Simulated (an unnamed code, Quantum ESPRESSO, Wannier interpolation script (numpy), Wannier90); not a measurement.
# Do two codes agree on the Hall response of 2H NiF2 monolayer?, part 2 of 2

The same cell of 2H NiF2 monolayer goes through two programs. Which numbers are robust?

unnamed code, and Quantum ESPRESSO with Wannier90; PBE, plane waves, spinors with spin–orbit coupling; Wannier interpolation.

So far. Step 7 (Sums over the zone): On the meshes from coarse to fine the spin Hall component z:xy at 100 K reads 0.016, 0.016 and 0.016 (hbar/e) e²/h. The value is small. Step 8 (SCF on spinors, Quantum ESPRESSO): The run ends ferromagnetic, in the typed pattern.

### Step 12. Interpolation on dense meshes

The same sums are made on Wannier90's model.

A script takes Wannier90's subspace and gauge as they are, with no iterations of its own, and reads the exact spin matrices. Pairs of states closer than 0.02 eV are damped in the spin and orbital sums (the key broadening serves the optics alone). Meshes are rounded to multiples of the Wannier mesh, and the results are averaged over the point group, which imposes its zeros and equalities. The cell holds 15.3 Å along the normal, vacuum included. Logs give S/cm of that cell; tables and results give the sheet's conductance, and components with a current or field along the normal have no meaning. The axis is that of the majority spin, which the programs print as a positive magnetization.

berry.in reads:

```
seed = w
model = wannier90
reduce_mesh = true
fermi_energy = -3.11609
temperature = 100
threads = 4
electrons = 24
moments = 0.000 -0.000 1.619  -0.000 0.000 0.163  0.000 -0.000 0.163
meshes = 65 65 1  140 140 1  210 210 1
outer_window = -26.87 25.91
frozen_window = -26.87 -0.61
broadening = 0.05
plane = -0.5 -0.5 -0.0  1 0 0  0 1 0
plane_points = 61
node_window = 0.2
node_mesh = 14
```

The run is started by

```console
> python berry.py berry.in
```

Elapsed: 10 s, on 4 threads of Arm Neoverse V1, shared host; peak memory 0.2 GiB; 31 s of CPU time.

Counting electrons on the dense mesh moves the Fermi energy by +24 meV from the typed one; the mesh and smearing of the self-consistent run and the miss of the model all enter. All sums of the script use the moved value.

The model follows the run's bands within 1.5 eV of the Fermi energy to 1.6 meV r.m.s. and 5.3 meV at worst, inside the 50 and 400 meV that were set as limits.

On the meshes from coarse to fine the Hall conductance at 100 K reads 0.056, 0.057 and 0.056 e²/h. The value is small.

On the meshes from coarse to fine the spin Hall component z:xy at 100 K reads 0.017, 0.018 and 0.017 (hbar/e) e²/h. The value is small.

### Step 13. The two chains compared

Potentials: norm-conserving in the unnamed code, norm-conserving in Quantum ESPRESSO (the same PseudoDojo files). Cutoffs 1070 and 1360.6 eV, self-consistent meshes 8×8×1 and 8×8×1, smearing 0.05 and 0.05 eV.

```
                                              quantity   unnamed  Quantum ESPRESSO
                          Hall conductivity, xy (e²/h)     0.054             0.056
                        Nernst conductivity, xy (nA/K)    -0.415            -0.412
                spin Hall conductivity ((hbar/e) e²/h)     0.016             0.017
miss along the path near the Fermi energy, r.m.s. (eV)  0.002198            0.0016
```

The runs together. The anomalous Hall conductivity by shift of the Fermi energy, zero at the neutral filling:

```
shift of the Fermi energy (eV)  unnamed (e²/h)  Quantum ESPRESSO (e²/h)
                         -1.50         -0.398                   -0.373
                         -1.40          0.002                     0.01
                         -1.35         -0.008                    0.005
                         -1.25         -0.262                   -0.263
                         -1.20           -0.3                   -0.306
                         -1.10         -0.219                   -0.234
                         -1.00         -0.126                   -0.133
                         -0.95         -0.099                   -0.104
                         -0.85         -0.059                   -0.062
                         -0.75         -0.031                   -0.033
                         -0.70          -0.02                   -0.022
                         -0.60         -0.017                   -0.019
                         -0.55         -0.032                   -0.034
                         -0.45         -0.191                   -0.168
                         -0.35         -0.865                   -0.889
                         -0.30         -0.171                   -0.184
                         -0.20          0.053                    0.051
                         -0.10          0.055                    0.055
                         -0.05          0.046                    0.048
                          0.00          0.054                    0.056
                          0.05          0.758                    0.758
                          0.10          0.918                    0.918
                          0.20          0.377                    0.383
                          0.30          0.139                    0.145
                          0.35          0.086                    0.091
                          0.45          0.021                    0.026
                          0.55          -0.01                   -0.006
                          0.60          0.006                    0.007
                          0.70          0.006                    0.006
                          0.75              0                        0
                          0.85              0                        0
                          0.95              0                        0
                          1.00              0                        0
                          1.10              0                        0
                          1.20              0                        0
                          1.25              0                        0
                          1.35              0                        0
                          1.40              0                        0
                          1.50              0                        0
```

### Step 14. Outcome

- Hall conductivity, xy, the unnamed code: 0.054 e²/h
- Hall conductivity, xy, Quantum ESPRESSO: 0.056 e²/h
- spin Hall conductivity, the unnamed code: 0.016 (hbar/e) e²/h
- spin Hall conductivity, Quantum ESPRESSO: 0.017 (hbar/e) e²/h

What this shows: The Hall conductivities, 0.054 and 0.056, differ by 3.6 % of the larger. At the Fermi energy the spin Hall values are small in both programs, 0.016 and 0.017. A shift of the Fermi energy by ±0.1 eV moves the largest component of the unnamed-code model between 0.046 and 0.918 e²/h, so doping, disorder or another functional can change it much. Over the scan the two curves (xy) lie furthest apart at a shift of -0.40 eV (-0.644 against -0.483), which is 18 % of the larger curve's peak; it is a single point of the scan and may be an artefact of the mesh. Both models are summed by one script on like meshes, so this tests the states and the Wannier functions, not the sum. The spin operators differ too: projected for the unnamed code, exact for Quantum ESPRESSO. The self-consistent runs give net moments of 1.99 and 1.99 μB a cell. In the results only the spin Hall component with the spin along the moments is given; where spin–orbit splittings are small, it also hangs on the damping of close pairs (0.02 eV here). Only the intrinsic part is computed; wherever there are carriers, scattering adds side-jump and skew parts of either sign. The typed magnetic state was kept; it was not shown to be the lowest, and a real sample may order otherwise. Without a Hubbard U, semilocal functionals describe the d shells of such compounds poorly.

[Logs and program files are shortened in this print: banners, set-up blocks, solver, clock and traceback lines can be left out without a mark of their own.]

[Logs are printed without paths, hosts, clocks, repeated set-up lines and the standing remarks that a program may print on its own settings, such as how far it seeks lower states.]

[Hosts, paths, dates, database ids (printed as entryN), source tags and the programs' standing remarks are cut or masked in the printed files.]

[Where a cell is said to come from a database of computed structures, the database is the Materials Project.]

[Lattice constants of own cells that a recipe calls measured were typed without a cited source.]

[This study's Quantum ESPRESSO runs used version 7.5.]
